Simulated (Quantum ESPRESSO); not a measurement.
# Carriers in Cd2SeS (invented, CuAu-ordered zincblende type), part 4 of 7

How do electrons and holes move in Cd2SeS (invented, CuAu-ordered zincblende type)? Find the band edges, their curvature and the transport coefficients against doping.

Quantum ESPRESSO 7.5; DFT PBE, scalar-relativistic, plane waves, GBRV ultrasoft pseudopotentials.

So far, gap on the ground-state mesh (eV): step 2 (a first look on a coarse mesh) 0.798; step 3 (relaxing the structure) 0.684. The relaxed cell has a = 4.284, c = 6.058 Å (conventional setting).

### 5. Band mesh and path

Transport needs the bands over the whole zone. They are solved at fixed density on 14×14×10 points, with empty bands.

The input, nscf.in:

```
&CONTROL
  verbosity = 'high'
  calculation = 'nscf'
  prefix      = 'x'
  outdir      = './tmp'
  pseudo_dir  = './pseudo'
/
&SYSTEM
  nbnd = 28
  ibrav       = 0
  nat         = 4
  ntyp        = 3
  ecutwfc     = 40.0
  ecutrho     = 240.0
  occupations = 'fixed'
/
&ELECTRONS
  diago_full_acc = .true.
  diago_thr_init = 1.0d-9
  conv_thr         = 1.0d-12
  mixing_beta      = 0.7
  electron_maxstep = 100
/
ATOMIC_SPECIES
 S      32.0600  S.upf
 Se     78.9710  Se.upf
 Cd    112.4140  Cd.upf
CELL_PARAMETERS angstrom
     4.284436359    0.000000000    0.000000000
     0.000000000    4.284436359    0.000000000
     0.000000000    0.000000000    6.058352114
ATOMIC_POSITIONS crystal
 S      0.000000000   0.000000000   0.000000000
 Se     0.500000000   0.500000000   0.500000000
 Cd     0.000000000   0.500000000   0.238028910
 Cd     0.500000000   0.000000000   0.761971090
K_POINTS automatic
 14 14 10 0 0 0
```

Started as:

```sh
OMP_NUM_THREADS=1 mpirun -n 4 pw.x -nk 4 -in nscf.in > nscf.out
```

What it wrote:

```text
[banner, memory and clock lines left out]
Program PWSCF v.7.5

     Atomic positions and unit cell read from directory:
     ./tmp/x.save/

     Message from routine setup:
     using ibrav=0 with symmetry is DISCOURAGED, use correct ibrav instead

     G-vector sticks info

     bravais-lattice index     =            0
     lattice parameter (alat)  =       8.0964  a.u.
     unit-cell volume          =     750.4789 (a.u.)^3
     number of atoms/cell      =            4
     number of atomic types    =            3
     number of electrons       =        36.00
     number of Kohn-Sham states=           28
     kinetic-energy cutoff     =      40.0000  Ry
     charge density cutoff     =     240.0000  Ry
     Exchange-correlation= SLA  PW   PBE  PBE
                           (   1   4   3   4   0   0   0)

     celldm(1)=   8.096411  celldm(2)=   0.000000  celldm(3)=   0.000000
     celldm(4)=   0.000000  celldm(5)=   0.000000  celldm(6)=   0.000000

     crystal axes: (cart. coord. in units of alat)
               a(1) = (   1.000000   0.000000   0.000000 )
               a(2) = (   0.000000   1.000000   0.000000 )
               a(3) = (   0.000000   0.000000   1.414037 )

     reciprocal axes: (cart. coord. in units 2 pi/alat)
               b(1) = (  1.000000  0.000000  0.000000 )
               b(2) = (  0.000000  1.000000  0.000000 )
               b(3) = (  0.000000  0.000000  0.707195 )

     PseudoPot. # 1 for S  read from file:
     ./pseudo/S.upf
     Pseudo is Ultrasoft + core correction, Zval =  6.0
     Using radial grid of  907 points,  6 beta functions with:
                l(1) =   0
                l(2) =   0
                l(3) =   1
                l(4) =   1
                l(5) =   2
                l(6) =   2
     Q(r) pseudized with  8 coefficients,  rinner =    1.300   1.300   1.300
                                                       1.300   1.300

     PseudoPot. # 2 for Se read from file:
     ./pseudo/Se.upf
     Pseudo is Ultrasoft + core correction, Zval =  6.0
     Using radial grid of  877 points,  6 beta functions with:
                l(1) =   0
                l(2) =   0
                l(3) =   1
                l(4) =   1
                l(5) =   2
                l(6) =   2
     Q(r) pseudized with  8 coefficients,  rinner =    1.300   1.300   1.300
                                                       1.300   1.300

     PseudoPot. # 3 for Cd read from file:
     ./pseudo/Cd.upf
     Pseudo is Ultrasoft + core correction, Zval = 12.0
     Using radial grid of  889 points,  6 beta functions with:
                l(1) =   0
                l(2) =   0
                l(3) =   1
                l(4) =   1
                l(5) =   2
                l(6) =   2
     Q(r) pseudized with  6 coefficients,  rinner =    1.000   1.000   1.000
                                                       1.000   1.000

     atomic species   valence    mass     pseudopotential
     S                 6.00    32.06000     S ( 1.00)
     Se                6.00    78.97100     Se( 1.00)
     Cd               12.00   112.41400     Cd( 1.00)

      8 Sym. Ops. (no inversion) found

   Cartesian axes

     site n.     atom                  positions (alat units)
         1        S      tau(   1) = (   0.0000000   0.0000000   0.0000000  )
         2        Se     tau(   2) = (   0.5000000   0.5000000   0.7070186  )
         3        Cd     tau(   3) = (   0.0000000   0.5000000   0.3365817  )
         4        Cd     tau(   4) = (   0.5000000   0.0000000   1.0774554  )

   Crystallographic axes

     site n.     atom                  positions (cryst. coord.)
         1        S      tau(   1) = (  0.0000000  0.0000000  0.0000000  )
         2        Se     tau(   2) = (  0.5000000  0.5000000  0.5000000  )
         3        Cd     tau(   3) = (  0.0000000  0.5000000  0.2380289  )
         4        Cd     tau(   4) = (  0.5000000  0.0000000  0.7619711  )

     number of k points=   216
                       cart. coord. in units 2pi/alat
        k(    1) = (   0.0000000   0.0000000   0.0000000), wk =   0.0010204
        k(    2) = (   0.0000000   0.0000000   0.0707195), wk =   0.0020408
        k(    3) = (   0.0000000   0.0000000   0.1414390), wk =   0.0020408
        k(    4) = (   0.0000000   0.0000000   0.2121585), wk =   0.0020408
        k(    5) = (   0.0000000   0.0000000   0.2828780), wk =   0.0020408
        k(    6) = (   0.0000000   0.0000000  -0.3535975), wk =   0.0010204
        [...]

                       cryst. coord.
        k(    1) = (   0.0000000   0.0000000   0.0000000), wk =   0.0010204
        k(    2) = (   0.0000000   0.0000000   0.1000000), wk =   0.0020408
        k(    3) = (   0.0000000   0.0000000   0.2000000), wk =   0.0020408
        k(    4) = (   0.0000000   0.0000000   0.3000000), wk =   0.0020408
        k(    5) = (   0.0000000   0.0000000   0.4000000), wk =   0.0020408
        k(    6) = (   0.0000000   0.0000000  -0.5000000), wk =   0.0010204
        [...]

     Dense  grid:    47029 G-vectors     FFT dimensions: (  40,  40,  60)

     Smooth grid:    25739 G-vectors     FFT dimensions: (  36,  36,  48)

     Dynamical RAM for                 wfc:       1.37 MB

     Dynamical RAM for     wfc (w. buffer):       1.37 MB

     Dynamical RAM for           str. fact:       2.15 MB

     Dynamical RAM for           local pot:       0.00 MB

     Dynamical RAM for          nlocal pot:       3.52 MB

     Dynamical RAM for                qrad:       3.73 MB

     Dynamical RAM for          rho,v,vnew:       4.35 MB

     Dynamical RAM for           G-vectors:       2.89 MB

     Dynamical RAM for          h,s,v(r/c):       0.14 MB

     Dynamical RAM for          <psi|beta>:       0.03 MB

     Dynamical RAM for                 psi:       2.74 MB

     Dynamical RAM for                hpsi:       2.74 MB

     Dynamical RAM for                spsi:       2.74 MB

     Dynamical RAM for      wfcinit/wfcrot:       2.76 MB

     Dynamical RAM for           addusdens:      34.26 MB

     Check: negative core charge=   -0.000001

     The potential is recalculated from file :
     ./tmp/x.save/charge-density

     negative rho (up, down):  4.399E-02 0.000E+00
     Starting wfcs are   26 randomized atomic wfcs +    2 random wfcs

     Band Structure Calculation
     Davidson diagonalization with overlap

     Computing kpt #:     1  of    54 on this pool

     Computing kpt #:     2  of    54 on this pool

     Computing kpt #:     3  of    54 on this pool

     Computing kpt #:     4  of    54 on this pool

     Computing kpt #:     5  of    54 on this pool

     Computing kpt #:     6  of    54 on this pool

     Computing kpt #:     7  of    54 on this pool

     Computing kpt #:     8  of    54 on this pool

     Computing kpt #:     9  of    54 on this pool

     Computing kpt #:    10  of    54 on this pool

     Computing kpt #:    11  of    54 on this pool

     Computing kpt #:    12  of    54 on this pool

     Computing kpt #:    13  of    54 on this pool

     Computing kpt #:    14  of    54 on this pool

     Computing kpt #:    15  of    54 on this pool

     Computing kpt #:    16  of    54 on this pool

[...]
Computing kpt #:    47  of    54 on this pool

     Computing kpt #:    48  of    54 on this pool

     Computing kpt #:    49  of    54 on this pool

     Computing kpt #:    50  of    54 on this pool

     Computing kpt #:    51  of    54 on this pool

     Computing kpt #:    52  of    54 on this pool

     Computing kpt #:    53  of    54 on this pool

     Computing kpt #:    54  of    54 on this pool

     ethr =  1.00E-09,  avg # of iterations = 40.5

     End of band structure calculation

          k = 0.0000 0.0000 0.0000 (  3227 PWs)   bands (ev):

    -7.3580  -6.8794  -2.7985  -2.7985  -2.7961  -2.6133  -2.5344  -2.5344
    -2.4331  -2.4323  -2.3675  -2.0698   1.0501   3.1116   3.1116   4.8514
     4.8978   4.8978   5.5820   8.2950   8.8284  11.0774  11.0774  11.0833
    13.7883  14.9845  14.9845  15.1386

          k = 0.0000 0.0000 0.0707 (  3227 PWs)   bands (ev):

    -7.3466  -6.8906  -2.7931  -2.7931  -2.7896  -2.6111  -2.5417  -2.5417
    -2.4352  -2.4308  -2.3689  -2.1019   1.1258   3.1451   3.1451   4.5205
     4.8472   4.8472   5.9336   8.3296   8.8384  10.9483  11.1509  11.1509
    13.6542  14.7817  14.7817  15.3386

          k = 0.0000 0.0000 0.1414 (  3191 PWs)   bands (ev):

    -7.3134  -6.9232  -2.7770  -2.7770  -2.7697  -2.6057  -2.5624  -2.5624
    -2.4414  -2.4267  -2.3730  -2.1846   1.3389   3.2424   3.2424   3.9990
     4.7066   4.7066   6.5111   8.4232   8.8625  10.6135  11.3627  11.3627
    13.3413  14.3072  14.3072  14.7623

          k = 0.0000 0.0000 0.2122 (  3191 PWs)   bands (ev):

    -7.2621  -6.9738  -2.7518  -2.7518  -2.7360  -2.6009  -2.5935  -2.5935
    -2.4505  -2.4206  -2.3791  -2.2870   1.6573   3.3919   3.3919   3.4746
     4.5056   4.5056   7.1086   8.5155   8.9122  10.1973  11.6917  11.6917
    13.0278  13.7388  13.7388  13.9935

     [... levels at further points cut ...]
          k =-0.5000-0.5000-0.3536 (  3208 PWs)   bands (ev):

    -6.9103  -6.8512  -2.6394  -2.6157  -2.6157  -2.5721  -2.4621  -2.4621
    -2.4234  -2.4234  -1.9705  -1.9290   1.1205   1.1205   2.7308   2.8252
     2.8252   2.8890   9.8105   9.8105  10.1442  10.2365  11.5196  11.6671
    12.7184  12.7184  15.2532  15.2532

     highest occupied, lowest unoccupied level (ev):     4.8978    5.5820

     XML data file, pseudopotentials, collected wavefunctions
```

Wall time 2.4 min (4 MPI ranks of Arm Neoverse N1, shared host); peak memory 0.09 GiB.

This step gave:

```
gap on the band mesh : 0.6842 eV
```

[end of part 4 of 7]

[Launcher and loader lines and one remark on files are left out of these logs.]

[Logs are printed without paths, hosts, clocks, repeated set-up lines and the standing remarks that a program may print on its own settings, such as how far it seeks lower states.]

[Hosts, paths, dates, database ids (printed as entryN), source tags and the programs' standing remarks are cut or masked in the printed files.]
